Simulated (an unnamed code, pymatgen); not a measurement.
**What cell gives these lines?**

A single-phase powder gives the lines below with Co Kα1 X-rays, λ = 1.78896 Å. Its formula is Mn0.6Co0.4Na. Its calculated density is 2.83 g/cm³.

Simulated with pymatgen: kinematic powder X-ray diffraction, neutral independent atoms without anomalous dispersion, Lorentz-polarisation factor of an unpolarised beam without monochromator; no thermal factor. Listed are lines of intensity 1 or more between 0° and 150°.

```csv
2θ (°),I
28.774,22.4
41.145,100.0
50.982,5.9
59.596,16.1
67.504,7.3
74.981,31.3
89.302,10.0
96.390,4.1
103.578,16.1
110.992,3.1
118.798,5.3
127.243,3.6
136.776,40.0
```

**Task.** Index the lines, give the cell and say what the absences tell of the space group.

Take 1/d² = (2 sin θ/λ)² for each line. The values are whole multiples N of one number, 0.077164 Å⁻², so the metric is cubic with N = h² + k² + l².

| 2θ (°) | 1/d² (Å⁻²) | N | hkl | a = d√N (Å) |
| --- | --- | --- | --- | --- |
| 28.774 | 0.07716 | 1 | 100 | 3.6000 |
| 41.145 | 0.15433 | 2 | 110 | 3.5999 |
| 50.982 | 0.23149 | 3 | 111 | 3.5999 |
| 59.596 | 0.30865 | 4 | 200 | 3.5999 |
| 67.504 | 0.38582 | 5 | 210 | 3.5999 |
| 74.981 | 0.46298 | 6 | 211 | 3.5999 |
| 89.302 | 0.61731 | 8 | 220 | 3.5999 |
| 96.390 | 0.69448 | 9 | 221, 300 | 3.5999 |
| 103.578 | 0.77164 | 10 | 310 | 3.5999 |
| 110.992 | 0.84880 | 11 | 311 | 3.5999 |
| 118.798 | 0.92597 | 12 | 222 | 3.5999 |
| 127.243 | 1.00313 | 13 | 320 | 3.5999 |
| 136.776 | 1.08030 | 14 | 321 | 3.5999 |

Cell: a = 3.5999 Å; volume 46.7 Å³.

In the true structure no condition holds for general hkl: the lattice is primitive. The space group sets no further condition on zones or rows. Absences alone leave P23, Pm-3, P432, P-43m and Pm-3m; intensities must choose among them.

Z = ρV/(1.6605 M) = 2.83 × 46.7/(1.6605 × 79.53) = 1.00, so Z = 1.

The structure behind the pattern is Mn0.6Co0.4Na in Pm-3m (no. 221):

```
site   atom    x    y    z  occupancy
  1b  Mn/Co  1/2  1/2  1/2    0.6/0.4
  1a     Na    0    0    0          1
```

The structure is made up (other elements in a known structure type) and was relaxed with DFT (PBE) in that symmetry; it need not be stable. For this simulation it was changed by hand, without relaxation: Co replaces 0.4 of the Mn.

Measured cost of the runs behind these results (NaMn), all on 4 threads of Arm Neoverse V1, shared host:

| program | run | level | atoms | k-mesh | cutoff | wall time |
| --- | --- | --- | --- | --- | --- | --- |
| pymatgen | X-ray powder pattern | – | – | – | – | 1.4 s |
| unnamed code | cell relaxation | PBE, spin-polarised | 2 | 8×8×8 | 420 eV | 5.3 s |

[Logs are printed without paths, hosts, clocks, repeated set-up lines and the standing remarks that a program may print on its own settings, such as how far it seeks lower states.]

[A formula made up here can match a known compound.]
